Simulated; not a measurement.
```xyz
2
Lattice="3.211 0.000 0.000 0.000 3.211 0.000 0.000 0.000 3.211" Properties=species:S:1:pos:R:3 pbc="T T T" subject="PbC (model cell, started as CsCl type): from the cell to its phonons" method="DFT PBEsol, scalar-relativistic, plane waves, PAW" program="unnamed code" settings_of_one_run="cutoff 420 eV, 16×16×16 k-mesh, 4×4×4 q-mesh, Methfessel-Paxton occupations, smearing width 0.2 eV" cost="6 runs, 2.7 min in all on 8 threads of Intel Xeon 6975P-C (Granite Rapids), shared host (the runs of this entry)" notes="The structure was built from a prototype and need not be the compound’s stable phase. The program’s warnings: eigensolver not converged and vibrations at or below zero. With no gap, or one that is small against the smearing, the frequencies hang on the k mesh and the smearing, most of all near Kohn anomalies. Spin-orbit coupling is left out, which can matter for the heavy elements here. A phonon run warned that its eigensolver left some bands unconverged in a pass. The starting cell was built on a prototype and not taken from a measurement, so the phase need not exist. These are harmonic frequencies at zero temperature: anharmonic shifts, linewidths and thermal expansion are left out." space_group_after_relaxation_within_0p01_a="Pm-3m" volume_per_atom="16.6 Å³" electronic_character="no gap on this mesh" highest_optical_mode_at_the_zone_centre_no_lo_to_term="-92.2 cm⁻¹" lowest_optical_zone_centre_mode="-92.2 cm⁻¹" lowest_mode_on_the_q_mesh_acoustic_modes_at_gamma_apart="-244 cm⁻¹" highest_frequency_on_the_path_or_at_a_solved_wavevector="127 cm⁻¹" imaginary_modes_on_the_4x4x4_q_mesh="yes"
Pb    0.000    0.000    0.000
C     1.606    1.606    1.606
```

[Logs are printed without paths, hosts, clocks, repeated set-up lines and the standing remarks that a program may print on its own settings, such as how far it seeks lower states.]

[Hosts, paths, dates, database ids (printed as entryN), source tags and the programs' standing remarks are cut or masked in the printed files.]
